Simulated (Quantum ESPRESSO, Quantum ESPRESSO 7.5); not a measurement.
**Evanescent states of BaTiO3, cubic perovskite type, lattice constant set to 4.088 Å**

Aim: how fast states decay in the gap of BaTiO3, cubic perovskite type, lattice constant set to 4.088 Å.

Calculated with Quantum ESPRESSO 7.5; plane-wave DFT, LDA, PseudoDojo norm-conserving pseudopotentials.

Most raw output is cut from this account.

## (1) Starting point

Symmetry: Pm-3m, No. 221, cubic system. The conventional cell has a = 4.088 Å, b = 4.088 Å, c = 4.088 Å, α = 90.00°, β = 90.00°, γ = 90.00°. Nearest to Ba lie 12 O at 2.89 Å. O has 2 Ti at 2.04 Å and 4 Ba at 2.89 Å nearest. Nearest to Ti lie 6 O at 2.04 Å. Farther neighbours and most contacts between anions are not listed.

## (2) Self-consistent run

pwcond needs a cell whose third axis lies along the current and stands perpendicular to the other two.

File scf.in:

```
&control
  prefix = 'scf'
  outdir = './out'
  pseudo_dir = './pseudo'
  calculation = 'scf'
  tprnfor = .true.
/
&system
  ibrav = 0
  nat = 5
  ntyp = 3
  ecutwfc = 76
  ecutrho = 304
  occupations = 'fixed'
  nbnd = 24
/
&electrons
  conv_thr = 1e-09
  mixing_beta = 0.6
  electron_maxstep = 120
/
ATOMIC_SPECIES
  Ba  137.3270  Ba.dojo-sr-lda-0.4.1-standard.upf
  O   15.9990  O.dojo-sr-lda-0.4.1-standard.upf
  Ti  47.8670  Ti.dojo-sr-lda-0.4.1-standard.upf
CELL_PARAMETERS angstrom
  4.08800000000000 0.00000000000000 0.00000000000000
  0.00000000000000 4.08800000000000 0.00000000000000
  0.00000000000000 0.00000000000000 4.08800000000000
ATOMIC_POSITIONS crystal
  Ba  0.000000000000 0.000000000000 0.000000000000
  O   0.500000000000 0.500000000000 0.000000000000
  Ti  0.500000000000 0.500000000000 0.500000000000
  O   0.500000000000 0.000000000000 0.500000000000
  O   0.000000000000 0.500000000000 0.500000000000
K_POINTS automatic
  6 6 6 0 0 0
```

The run is started by

```bash
$ OMP_NUM_THREADS=1 mpirun -n 2 pw.x -nk 2 -in scf.in > scf.out
```

Elapsed: 20 s, on 2 MPI ranks of Intel Xeon Platinum 8488C (Sapphire Rapids), shared host; peak memory 0.21 GiB.

Numbers from this step:

| Item | Value |
| --- | --- |
| free energy | -3738.3804 eV |
| valence top, on the run's zero | 9.141 eV |
| conduction bottom, on the run's zero | 10.73 eV |
| gap by band count | 1.592 eV |

The program's own clock; routines nest. Time by routine:

```
     routine  wall time (s)  calls
       PWSCF           19.5      1
   electrons          18.46      1
     c_bands          15.92     17
     cegterg          13.43    170
       h_psi          11.06    799
        fftw           9.01  24458
    vloc_psi            8.9    799
    sum_band           2.34     17
      calbec            1.2    839
h_psi:calbec           1.13    799
  add_vuspsi           0.93    799
    init_run           0.77      1
   init_us_2           0.68    360
     wfcinit           0.47      1
```

The run needed 17 iterations to bring the estimated error under 1e-09 Ry.

## (3) Complex bands with pwcond.x

ikind = 0 solves one period of the crystal for all kz, real and complex, at each energy and k across. ewind and epsproj trim the two-dimensional plane-wave basis; nz1 sets the subslabs.

File cbs.in:

```
&inputcond
  outdir = './out'
  prefixl = 'scf'
  band_file = 'cbs'
  ikind = 0
  ewind = 4.0
  epsproj = 1e-05
  nz1 = 7
  energy0 = 4.93
  denergy = -0.17
/
4
  0.00000000 0.00000000 1.00000000
  0.50000000 0.00000000 1.00000000
  0.50000000 0.50000000 1.00000000
  0.25000000 0.00000000 1.00000000
42
```

The run is started by

```bash
$ OMP_NUM_THREADS=1 mpirun -n 2 pwcond.x -in cbs.in > cbs.out
```

The job ended after 3.5 min (2 MPI ranks; peak memory 0.16 GiB; 7 min of CPU time).

Read from the output:

```
peak of the smallest κ at the zone centre : 0.23 Å⁻¹
energy of the peak at the zone centre     : 0.85 eV
peak of the smallest κ at (1/2, 0)        : 0.272 Å⁻¹
peak of the smallest κ at (1/2, 1/2)      : 0.328 Å⁻¹
peak of the smallest κ at (1/4, 0)        : 0.259 Å⁻¹
```

K across = (0, 0) in the cell's reciprocal vectors; values within 0.0025 1/Å of each other count once, columns are sorted by size at each energy, a dash where no further value was kept. Table of Im kz of the slowest decaying states by energy, zero at the highest filled level of the SCF mesh:

| energy (eV) | decay 1 (Å⁻¹) | decay 2 (Å⁻¹) | decay 3 (Å⁻¹) |
| --- | --- | --- | --- |
| -2.04 | 0.176 | 0.197 | 0.323 |
| -1.87 | 0.217 | 0.246 | 0.25 |
| -1.70 | 0.284 | 0.851 | 0.944 |
| -1.53 | 0.316 | 0.843 | 0.964 |
| -1.36 | 0.343 | 0.729 | 0.834 |
| -1.02 | 0.386 | 0.53 | 0.817 |
| -0.85 | 0.112 | 0.184 | 0.404 |
| -0.68 | 0.19 | 0.261 | 0.291 |
| -0.51 | 0.237 | 0.311 | 0.433 |
| -0.34 | 0.272 | 0.348 | 0.445 |
| -0.17 | 0.02 | 0.307 | 0.376 |
| 0.00 | 0.116 | 0.126 | 0.348 |
| 0.17 | 0.157 | 0.208 | 0.395 |
| 0.34 | 0.185 | 0.234 | 0.429 |
| 0.68 | 0.222 | 0.24 | 0.449 |
| 0.85 | 0.23 | 0.234 | 0.455 |
| 1.02 | 0.214 | 0.244 | 0.46 |
| 1.19 | 0.189 | 0.251 | 0.463 |
| 1.36 | 0.151 | 0.255 | 0.464 |
| 1.53 | 0.087 | 0.258 | 0.365 |
| 1.70 | 0.259 | 0.463 | 0.488 |
| 1.87 | 0.258 | 0.407 | 0.461 |
| 2.04 | 0.255 | 0.457 | 0.479 |
| 2.21 | 0.251 | 0.452 | 0.473 |
| 2.55 | 0.235 | 0.439 | 0.457 |
| 2.72 | 0.223 | 0.43 | 0.447 |
| 2.89 | 0.208 | 0.42 | 0.436 |
| 3.06 | 0.189 | 0.409 | 0.423 |
| 3.23 | 0.054 | 0.163 | 0.396 |
| 3.40 | 0.128 | 0.179 | 0.381 |
| 3.57 | 0.065 | 0.244 | 0.364 |
| 3.74 | 0.292 | 0.348 | 0.354 |
| 3.91 | 0.324 | 0.33 | 0.489 |
| 4.25 | 0.271 | 0.394 | 0.458 |
| 4.42 | 0.236 | 0.42 | 0.442 |
| 4.59 | 0.192 | 0.425 | 0.442 |
| 4.76 | 0.129 | 0.407 | 0.463 |
| 4.93 | 0.388 | 0.482 | 0.598 |

K across = (0, 0) in the cell's reciprocal vectors. The Re kz of states that move upwards by energy, zero at the highest filled level of the SCF mesh:

| energy (eV) | channel 1 (Å⁻¹) | channel 2 (Å⁻¹) | channel 3 (Å⁻¹) | channel 4 (Å⁻¹) |
| --- | --- | --- | --- | --- |
| -2.04 | - | - | - | - |
| -1.70 | -0.644 | -0.581 | -0.581 | -0.572 |
| -1.36 | -0.432 | -0.359 | -0.324 | -0.324 |
| -1.02 | -0.327 | -0.129 | -0.129 | -0.0904 |
| -0.68 | -0.231 | - | - | - |
| -0.34 | -0.383 | -0.383 | -0.122 | - |
| 0.00 | - | - | - | - |
| 0.34 | - | - | - | - |
| 0.68 | - | - | - | - |
| 1.02 | - | - | - | - |
| 1.36 | - | - | - | - |
| 1.87 | 0.179 | 0.179 | - | - |
| 2.21 | 0.293 | 0.293 | - | - |
| 2.55 | 0.400 | 0.400 | - | - |
| 2.89 | 0.521 | 0.521 | - | - |
| 3.23 | - | - | - | - |
| 3.57 | - | - | - | - |
| 3.91 | 0.159 | - | - | - |
| 4.25 | 0.255 | - | - | - |
| 4.59 | 0.345 | - | - | - |
| 4.93 | 0.0654 | 0.0665 | 0.444 | - |

K across = (1/2, 0) in the cell's reciprocal vectors; values within 0.0025 1/Å of each other count once, columns are sorted by size at each energy, a dash where no further value was kept. The Im kz of the slowest decaying states by energy, zero at the highest filled level of the SCF mesh:

```
energy (eV)  decay 1 (Å⁻¹)  decay 2 (Å⁻¹)  decay 3 (Å⁻¹)
      -2.04          0.268          0.276          0.338
      -1.87          0.192          0.274          0.282
      -1.70          0.189          0.264           1.06
      -1.53          0.118          0.245           1.03
      -1.36          0.214           0.24           1.01
      -1.02          0.358          0.959           1.21
      -0.85          0.079          0.396          0.931
      -0.68          0.043          0.157          0.254
      -0.51          0.115          0.141          0.257
      -0.34          0.184          0.322          0.385
      -0.17          0.212          0.225          0.371
       0.00          0.156          0.233           0.25
       0.17          0.249          0.265          0.358
       0.34          0.262          0.273          0.478
       0.68          0.272          0.279          0.539
       0.85          0.263          0.285          0.547
       1.02          0.248          0.289          0.552
       1.19          0.227          0.292          0.553
       1.36          0.196          0.293          0.551
       1.53          0.151          0.293          0.547
       1.70          0.065          0.291           0.54
       1.87          0.288          0.531          0.601
       2.04          0.284          0.519          0.604
       2.21          0.278          0.504          0.606
       2.55          0.261          0.462          0.611
       2.72          0.248          0.431          0.614
       2.89          0.233          0.391          0.618
       3.06          0.214          0.328          0.617
       3.23          0.037          0.188          0.282
       3.40          0.152          0.178          0.408
       3.57          0.091          0.245           0.45
       3.74          0.189          0.294          0.473
       3.91          0.273          0.334          0.487
       4.25          0.362          0.396          0.498
       4.42          0.392          0.422          0.449
       4.59          0.401          0.417          0.444
       4.76          0.437          0.465          0.488
       4.93          0.455           0.48          0.483
```

K across = (1/2, 1/2) in the cell's reciprocal vectors; values within 0.0025 1/Å of each other count once, columns are sorted by size at each energy, a dash where no further value was kept. Table of Im kz of the slowest decaying states by energy, zero at the highest filled level of the SCF mesh:

```
energy (eV)  decay 1 (Å⁻¹)  decay 2 (Å⁻¹)  decay 3 (Å⁻¹)
      -2.04          0.221          0.474           1.01
      -1.70          0.062           0.32          0.507
      -1.36          0.171          0.389          0.495
      -1.02          0.224          0.227          0.444
      -0.68          0.259           0.49          0.706
      -0.34          0.284           0.53          0.735
       0.00          0.302          0.517          0.566
       0.34          0.244          0.315           0.56
       0.68          0.323          0.327          0.631
       1.02          0.327          0.379          0.661
       1.36          0.327          0.415          0.691
       1.53          0.326          0.429          0.674
       1.87          0.321          0.451           0.63
       2.21          0.312          0.467           0.57
       2.55          0.299          0.478          0.489
       2.89          0.281          0.365          0.485
       3.23          0.257          0.492          0.659
       3.57          0.225          0.499           0.81
       3.91           0.15          0.178          0.513
       4.25          0.099          0.263          0.291
       4.59          0.325          0.509          0.576
       4.93          0.322          0.611           0.62
```

K across = (1/4, 0) in the cell's reciprocal vectors; values within 0.0025 1/Å of each other count once, columns are sorted by size at each energy, a dash where no further value was kept. Table of Im kz of the slowest decaying states by energy, zero at the highest filled level of the SCF mesh:

| energy (eV) | decay 1 (Å⁻¹) | decay 2 (Å⁻¹) | decay 3 (Å⁻¹) |
| --- | --- | --- | --- |
| -2.04 | 0.266 | 0.379 | 0.57 |
| -1.87 | 0.282 | 0.347 | 0.531 |
| -1.53 | 0.236 | 0.271 | 0.414 |
| -1.36 | 0.002 | 0.095 | 0.243 |
| -1.02 | 0.088 | 0.252 | 0.275 |
| -0.85 | 0.13 | 0.322 | 0.379 |
| -0.68 | 0.119 | 0.278 | 0.316 |
| -0.34 | 0.058 | 0.136 | 0.212 |
| -0.17 | 0.174 | 0.182 | 0.315 |
| 0.00 | 0.211 | 0.219 | 0.38 |
| 0.17 | 0.231 | 0.243 | 0.417 |
| 0.34 | 0.247 | 0.255 | 0.429 |
| 0.68 | 0.256 | 0.269 | 0.442 |
| 0.85 | 0.247 | 0.276 | 0.444 |
| 1.02 | 0.232 | 0.281 | 0.443 |
| 1.36 | 0.175 | 0.288 | 0.432 |
| 1.53 | 0.122 | 0.289 | 0.422 |
| 1.87 | 0.289 | 0.389 | 0.587 |
| 2.04 | 0.289 | 0.363 | 0.593 |
| 2.21 | 0.294 | 0.325 | 0.597 |
| 2.55 | 0.224 | 0.392 | 0.576 |
| 2.72 | 0.229 | 0.418 | 0.574 |
| 3.06 | 0.203 | 0.441 | 0.602 |
| 3.23 | 0.05 | 0.179 | 0.444 |
| 3.57 | 0.087 | 0.209 | 0.246 |
| 3.74 | 0.264 | 0.295 | 0.436 |
| 3.91 | 0.304 | 0.334 | 0.428 |
| 4.25 | 0.341 | 0.396 | 0.403 |
| 4.42 | 0.381 | 0.422 | 0.466 |
| 4.76 | 0.111 | 0.362 | 0.44 |
| 4.93 | 0.336 | 0.406 | 0.468 |

The program's own clock; routines nest. Time by routine:

| routine | wall time (s) | calls |
| --- | --- | --- |
| PWCOND | 209.4 | 1 |
| scatter_forw | 149.2 | 168 |
| compbs | 56.45 | 168 |
| compbs_2 | 53.03 | 168 |
| local | 3.37 | 4 |
| init | 0.36 | 1 |
| poten | 0.07 | 1 |

## (4) Complex bands with pwcond.x, with ewind = 6.0 and epsproj = 1e-07

A sensitivity test on the input.

cbs.w.in is the input of step 3 with these lines changed:

```diff
@@ -3,6 +3,6 @@
   prefixl = 'scf'
-  band_file = 'cbs'
+  band_file = 'cbs.w'
   ikind = 0
-  ewind = 4.0
-  epsproj = 1e-05
+  ewind = 6.0
+  epsproj = 1e-07
   nz1 = 7
```

The run is started by

```bash
$ OMP_NUM_THREADS=1 mpirun -n 2 pwcond.x -in cbs.w.in > cbs.w.out
```

Wall time 35 min (2 MPI ranks); peak memory 0.42 GiB; 71 min of CPU time.

Beside the run it was changed from:

```csv
quantity,this run,unchanged run,difference
peak of the smallest κ at the zone centre (Å⁻¹),0.234,0.23,0.0040
"peak of the smallest κ at (1/2, 0) (Å⁻¹)",0.277,0.272,0.0050
"peak of the smallest κ at (1/2, 1/2) (Å⁻¹)",0.327,0.328,-0.0010
wall time (s),2123,210,
```

The physical values in this table move by up to 1.8 %.

## (5) Complex bands with pwcond.x, with nenergy = 0

One more run, with a changed input.

cbs.bad.in is the input of step 3 with these lines changed:

```diff
@@ -3,3 +3,3 @@
   prefixl = 'scf'
-  band_file = 'cbs'
+  band_file = 'cbs.bad'
   ikind = 0
@@ -16,2 +16,2 @@
   0.25000000 0.00000000 1.00000000
-42
+0
```

The run is started by

```bash
$ OMP_NUM_THREADS=1 mpirun -n 2 pwcond.x -in cbs.bad.in > cbs.bad.out
```

It took 4 s on 2 MPI ranks; peak memory 0.13 GiB; 7.5 s of CPU time.

The run finished, but its numbers are not taken as the system's. The fault: no energies.

## (6) A check by hand

T falls as exp(−2κd). With κ = 0.227 1/Å, 10 Å of barrier pass exp(−2 × 0.227 × 10) = 0.011 of that channel, interfaces aside.

## (7) What came out

| Property | Result |
| --- | --- |
| gap on the SCF mesh | 1.59 eV |
| smallest κ at mid-gap among the four k points, at the zone centre | 0.227 Å⁻¹ |
| peak of the smallest κ in the stop band at the zone centre | 0.230 Å⁻¹ |
| peak of the smallest κ in the stop band at (1/2, 0) | 0.272 Å⁻¹ |
| peak of the smallest κ in the stop band at (1/2, 1/2) | 0.328 Å⁻¹ |
| peak of the smallest κ in the stop band at (1/4, 0) | 0.259 Å⁻¹ |
| energy of the peak at the zone centre, over the highest filled level | 0.85 eV |

What this shows: With a gap of 1.59 eV on the mesh, the smallest κ at mid-gap among the four k points, at the zone centre is 0.227 Å⁻¹ (LDA, PseudoDojo norm-conserving). For a barrier with the Fermi level at mid-gap the slowest state found, at the zone centre, loses a factor of ten in probability every 5.1 Å or so. Stop bands away from the zone centre are mostly wider than the gap, so their peaks can lie above the conduction bottom. A semilocal gap is too small, often by a third to a half and by more in narrow-gap crystals, so real barriers decay faster. Spin-orbit coupling is left out; depending on the atoms that carry the levels of interest, it can split and shift them by tens to hundreds of meV.

[Logs are printed without paths, hosts, clocks, repeated set-up lines and the standing remarks that a program may print on its own settings, such as how far it seeks lower states.]

[Hosts, paths, dates, database ids (printed as entryN), source tags and the programs' standing remarks are cut or masked in the printed files.]

[Maps of the electrostatic potential energy from the unnamed code leave out the sawtooth potential of an applied field or a dipole correction, so their vacuum need not be flat; planar profiles and work functions include it.]
